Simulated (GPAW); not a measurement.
## Fe films on MgO(001): 1 to 6 layers

How do surface and interface change the moments of a thin Fe film?

Main program and level: GPAW 26.7.0; PBE; plane waves with GPAW's PAW setups, scalar-relativistic.

## Step 1: The structure

The cell holds 7 atoms: 3 Mg, 3 O and 1 Fe. Its edges and angles: a = 2.978 Å, b = 2.978 Å, c = 18.362 Å, α = 90.0°, β = 90.0°, γ = 90.0°. Model film: ideal sites on the in-plane mesh of the substrate or spacer, layer spacings from atomic volumes, unrelaxed, 12 Å of vacuum. Vacuum lies along c.

This is the thinnest of the films shown.

## Step 2: The first case, n = 1

This run shows input and output; the others differ in the layers and in the signs of the starting moments.

Contents of order1.py:

```python
import json
import numpy as np
from ase import Atoms
from ase.parallel import paropen, parprint
from gpaw import GPAW

atoms = Atoms(['Mg', 'O', 'Mg', 'O', 'Mg', 'O', 'Fe'],
    cell=[[2.978334, 0.0, 0.0],
         [0.0, 2.978334, 0.0],
         [0.0, 0.0, 18.362]],
    scaled_positions=[[0.0, 0.0, 0.326762],
         [0.5, 0.5, 0.326762],
         [0.5, 0.5, 0.441455],
         [0.0, 0.0, 0.441455],
         [0.0, 0.0, 0.556149],
         [0.5, 0.5, 0.556149],
         [0.5, 0.5, 0.673238]],
    pbc=True,
    magmoms=[0.0, 0.0, 0.0, 0.0, 0.0, 0.0, 2.6])
atoms.calc = GPAW(mode={'name': 'pw', 'ecut': 600},
    xc='PBE',
    kpts={'size': (16, 16, 1), 'gamma': True},
    occupations={'name': 'fermi-dirac', 'width': 0.05},
    convergence={'density': 1e-05, 'energy': 1e-05},
    maxiter=250,
    mixer={'name': 'pulay', 'beta': 0.03, 'nmaxold': 8, 'weight': 100},
    symmetry={'tolerance': 1e-4},
    txt='order1.txt')
e = atoms.get_potential_energy(force_consistent=True)
res = {'free_energy': e, 'energy_sigma0': atoms.get_potential_energy(), 'fermi_energy': atoms.calc.get_fermi_level()}
res['moments'] = atoms.get_magnetic_moments().tolist()
res['total'] = atoms.get_magnetic_moment()
parprint('site moments (muB):', np.round(res['moments'], 3))
parprint(f"total moment: {res['total']:.3f} muB")
parprint(f'free energy: {e:.6f} eV')
atoms.calc.write('order1.gpw')
with paropen('results.json', 'w') as f:
    json.dump(res, f)
```

Command:

```sh
OMP_NUM_THREADS=1 mpirun -n 8 gpaw python order1.py > order1.log
```

The program printed:

```text
site moments (muB): [ 0.000e+00  0.000e+00  2.000e-03  1.000e-03 -1.200e-02  3.300e-02
  3.088e+00]
total moment: 3.290 muB
free energy: -42.197550 eV

--- order1.txt ---
Input parameters:
  mode=PW(ecut=600),
  convergence={'density': 1e-05, 'energy': 1e-05},
  kpts=MonkhorstPack(size=(16, 16, 1), gamma=True),
  maxiter=250,
  mixer=Pulay(name='pulay', nmaxold=8, beta=0.03, weight=100, sigma=0.015, g_ss=None),
  occupations=Occupations(name='fermi-dirac', width=0.05),
  symmetry=Symmetry(tolerance=0.0001),
  xc=XC(name='PBE')

Diagonalizing LCAO Hamiltonian
Converting LCAO to pw mode
   .------.
  /|      |
 * |      |
 | |      |
 | |      |
 | |      |
 | |      |
 | |      |
[...]
| | Fe   |
[...]
| | O    |
 Mg|      |
[...]
| | Mg   |
 O |      |
 | | O    |
 Mg|      |
[...]
| |      |
 | |      |
 | |      |
 | |      |
 | .------.
 |/      /
 *------*

Atoms  # Å, Bohr magnetons
|   | symbol |        x |        y |         z |    initial magnetic moments |
|---|--------|----------|----------|-----------|-----------------------------|
| 0 |     Mg | 0.000000 | 0.000000 |  6.000004 | ( 0.0000,  0.0000,  0.0000) |
| 1 |      O | 1.489167 | 1.489167 |  6.000004 | ( 0.0000,  0.0000,  0.0000) |
| 2 |     Mg | 1.489167 | 1.489167 |  8.105997 | ( 0.0000,  0.0000,  0.0000) |
| 3 |      O | 0.000000 | 0.000000 |  8.105997 | ( 0.0000,  0.0000,  0.0000) |
| 4 |     Mg | 0.000000 | 0.000000 | 10.212008 | ( 0.0000,  0.0000,  0.0000) |
| 5 |      O | 1.489167 | 1.489167 | 10.212008 | ( 0.0000,  0.0000,  0.0000) |
| 6 |     Fe | 1.489167 | 1.489167 | 12.361996 | ( 0.0000,  0.0000,  2.6000) |

Number of symmetries: 8

BZ-sampling:
  Number of BZ points: 256
  Number of IBZ points: 45

  Monkhorst-Pack size: [16, 16, 1]
  Monkhorst-Pack shift: [0.03125, 0.03125, 0.0]

Plane wave coefficients: 5496
Cutoff: 600.0 eV

Spin-components: 2 (collinear spins)
Bands:           40
Projectors:      36
Spin-degeneracy: 1
Datatype:        complex128

Parallelization:
  kpt:    8
  domain: 1
  band:   1

Density:
  Valence electrons: 56.0
  Components: 2
  Grid points: [ 18  18 105]
  Charge: 0.0  # |e|

Potential:
  Grid points: [ 18  18 105]

[... setups left out ...]
Reference energy: -57090.946169  # eV

convergence criteria:
- Maximum integral of absolute [dens]ity change: 1e-05 electrons / valence electron
- Maximum [total energy] change in last 3 cyles: 1e-05 eV / valence electron
- Maximum integral of absolute [eigenst]ate change: 4e-08 eV^2 / valence electron
maximum number of iterations: 250

SCF iterations
|iter     |      energy | eigst |  dens |  magmom |
|---------|-------------|-------|-------|---------|
|iter:   1|       0s |  -46.733710 | +0.36 |       |  +2.6047|
|iter:   2|      11s |  -45.909101 | -1.22 | -0.91 |  +2.6156|
|iter:   3|      22s |  -42.288305 | -0.53 | -0.95 |  +2.7111|
|iter:   4|      32s |  -42.151412 | -1.54 | -1.23 |  +2.7479|
|iter:   5|      42s |  -42.139477 | -1.70 | -1.26 |  +2.9202|
|iter:   6|      53s |  -42.127381 | -3.08 | -1.42 |  +2.9195|
|iter:   7|      63s |  -42.164509 | -2.99 | -1.43 |  +2.9656|
|iter:   8|      73s |  -42.195520 | -1.51 | -1.47 |  +3.2005|
|iter:   9|      85s |  -42.185441 | -2.65 | -1.86 |  +3.2069|
|iter:  10|      95s |  -42.178750 | -2.71 | -1.90 |  +3.2732|
[... 19 iterations left out ...]
|iter:  30|     293s |  -42.182879c| -7.74c| -4.25 |  +3.2923|
|iter:  31|     298s |  -42.182881c| -7.63c| -4.28 |  +3.2919|
|iter:  32|     303s |  -42.182881c| -7.96c| -4.37 |  +3.2919|
|iter:  33|     309s |  -42.182882c| -7.64c| -4.38 |  +3.2914|
|iter:  34|     315s |  -42.182882c| -7.76c| -4.53 |  +3.2914|
|iter:  35|     320s |  -42.182882c| -8.41c| -4.54 |  +3.2913|
|iter:  36|     325s |  -42.182883c| -8.06c| -4.55 |  +3.2910|
|iter:  37|     330s |  -42.182884c| -8.18c| -4.67 |  +3.2908|
|iter:  38|     335s |  -42.182887c| -7.60c| -4.76 |  +3.2903|
|iter:  39|     341s |  -42.182887c| -8.13c| -5.01c|  +3.2903|

Converged in 39 steps
Energy contributions relative to reference atoms: (reference = -57090.946169)

Energy contributions:
  Kinetic:          37.595928
  Coulomb:         -31.259343
  Zero:              0.320183
  External:          0.000000
  Xc:              -48.824991
  Entropy:          -0.029327
  Spinorbit:         0.000000
  ----------------------------
  Free energy:     -42.197550
  Extrapolated:    -42.182887

dipole moment: (-16.894668, -16.894668, -0.240435)  # |e|*Ang

Total magnetic moment: (0.000000, 0.000000, 3.290279)

Local magnetic moments
|        x |        y |         z |
|----------|----------|-----------|
| 0.000000 | 0.000000 |  0.000013 |  # Mg   0
| 0.000000 | 0.000000 |  0.000072 |  # O    1
| 0.000000 | 0.000000 |  0.002189 |  # Mg   2
| 0.000000 | 0.000000 |  0.001424 |  # O    3
| 0.000000 | 0.000000 | -0.011799 |  # Mg   4
| 0.000000 | 0.000000 |  0.033110 |  # O    5
| 0.000000 | 0.000000 |  3.088426 |  # Fe   6

Fermi level: 1.853
Eigenvalues  # (at kpt = [0.000, 0.000, 0.000])
| band index |      eig [eV] | occ [0-1] |      eig [eV] | occ [0-1] |
|------------|---------------|-----------|---------------|-----------|
|          0 |       -74.180 |     1.000 |       -74.180 |     1.000 |
|        ... |               |           |               |           |
|         20 |        -2.194 |     1.000 |        -1.996 |     1.000 |
|         21 |        -2.071 |     1.000 |        -1.996 |     1.000 |
|         22 |        -2.071 |     1.000 |        -1.451 |     1.000 |
|         23 |        -1.472 |     1.000 |        -1.451 |     1.000 |
[...]
|         33 |         5.189 |     0.000 |         5.454 |     0.000 |
|         34 |         6.696 |     0.000 |         6.781 |     0.000 |
|         35 |         7.166 |     0.000 |         7.347 |     0.000 |
|        ... |               |           |               |           |
|         39 |        12.506 |     0.000 |        12.619 |     0.000 |

No gap
No difference between direct/indirect transitions
```

The job ended after 6.1 min (8 MPI ranks of Intel Xeon at 2.50GHz (Skylake/Cascade Lake), shared host; peak memory 2.3 GiB).

Spin moment in the augmentation sphere by atom:

```tsv
atom	spin moment in the augmentation sphere (μB)
Mg1	0.00
O2	0.00
Mg3	0.00
O4	0.00
Mg5	-0.01
O6	0.03
Fe7	3.09
```

## Step 3: The series

Moments are those inside the augmentation spheres, from the interface outwards, for the parallel start.

```tsv
n	Fe moments (μB)	mean (μB)	net moment (μB a cell)	substrate atom next to the film (μB)	cost of turning the top layer (meV)
1	3.09	3.09	3.29	+0.03	-
2	2.69 2.91	2.80	5.72	+0.01	-
3	2.88 2.49 2.97	2.78	8.53	+0.03	+527
4	2.77 2.55 2.43 2.93	2.67	10.80	+0.02	+559
5	2.87 2.51 2.53 2.45 2.96	2.66	13.49	+0.03	+603
6	2.83 2.53 2.44 2.51 2.44 2.96	2.62	15.80	+0.02	-
```

A dash: one layer only, the run did not finish, or the turned layer did not last.

## Step 4: Summary of results

* mean moment, first and last row: 3.09 and 2.62 μB
* interface, middle, surface at n = 6: 2.83, 2.51, 2.96 μB

**Reading.** The mean moment goes from 3.09 μB at n = 1 to 2.62 μB at n = 6. In the last film the surface layer lies +0.45 μB and the interface layer +0.32 μB from the middle. The films are strained onto the substrate's mesh and unrelaxed, which shifts moments; at most one other alignment was tried, and spin–orbit coupling is left out.

[Logs and program files are shortened in this print: banners, set-up blocks, solver, clock and traceback lines can be left out without a mark of their own.]

[Logs are printed without paths, hosts, clocks, repeated set-up lines and the standing remarks that a program may print on its own settings, such as how far it seeks lower states.]

[Hosts, paths, dates, database ids (printed as entryN), source tags and the programs' standing remarks are cut or masked in the printed files.]

[Where a cell is said to come from a database of computed structures, the database is the Materials Project.]
